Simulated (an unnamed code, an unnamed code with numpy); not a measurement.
Computed results, one entry a study.

```cif
data_cd3hgte4
_symmetry_space_group_name_H-M 'P-43m'
_symmetry_Int_Tables_number 215
_cell_length_a 6.5626
_cell_length_b 6.5626
_cell_length_c 6.5626
_cell_angle_alpha 90.000
_cell_angle_beta 90.000
_cell_angle_gamma 90.000
_cell_volume 282.64
loop_
_atom_site_label
_atom_site_type_symbol
_atom_site_symmetry_multiplicity
_atom_site_Wyckoff_symbol
_atom_site_fract_x
_atom_site_fract_y
_atom_site_fract_z
_atom_site_occupancy
Cd1 Cd 3 d 0.00000 0.00000 0.50000 1
Hg1 Hg 1 b 0.50000 0.50000 0.50000 1
Te1 Te 4 e 0.24931 0.24931 0.75069 1
_calc_subject 'Band extrema and thermoelectric coefficients of Cd3HgTe4 (ordered alloy, x = 0.75, cubic ordering, run in its primitive cell, cell built by hand)'
_calc_method 'DFT r2SCAN, scalar-relativistic, plane waves, PAW; PAW set soft_1'
_calc_program 'unnamed code and the unnamed code with numpy post-processing'
_calc_settings_of_one_run 'cutoff 500 eV, 4×4×4 k-mesh, fixed occupations, PAW set soft 1'
_calc_cost '5 runs, 7.2 min in all on 4 threads of Arm Neoverse V1, shared host (the runs of this entry)'
_calc_notes 'The structure was built from a prototype and need not be the compound’s stable phase. The valence top is 3-fold degenerate, so holes have several branches whose masses depend on direction. Spin–orbit coupling, left out here, would split a branch off, which lowers the hole density of states and the p-type Seebeck coefficient. Semilocal functionals usually give gaps that are too small, and light masses that are too light along with them. Spin–orbit coupling is left out, which can shift and split bands of the heavier elements.'
_calc_gap '0.681 eV, direct'
_calc_valence_band_maximum 'Γ'
_calc_conduction_band_minimum 'Γ'
_calc_electron_masses_m '0.0584, 0.0584, 0.0584'
_calc_hole_masses_along_100_from_the_top_branch_down_m '0.522, 0.522, 0.0584'
_calc_hole_masses_along_111_from_the_top_branch_down_m '1.11, 1.11, 0.0523'
_calc_seebeck_coefficient_at_300_k_p_type_1e19_cm_minus3_x_y_z '358, 358, 358 µV/K'
```

[Launcher and loader lines and one remark on files are left out of these logs.]

[Logs are printed without paths, hosts, clocks, repeated set-up lines and the standing remarks that a program may print on its own settings, such as how far it seeks lower states.]

[Hosts, paths, dates, database ids (printed as entryN), source tags and the programs' standing remarks are cut or masked in the printed files.]
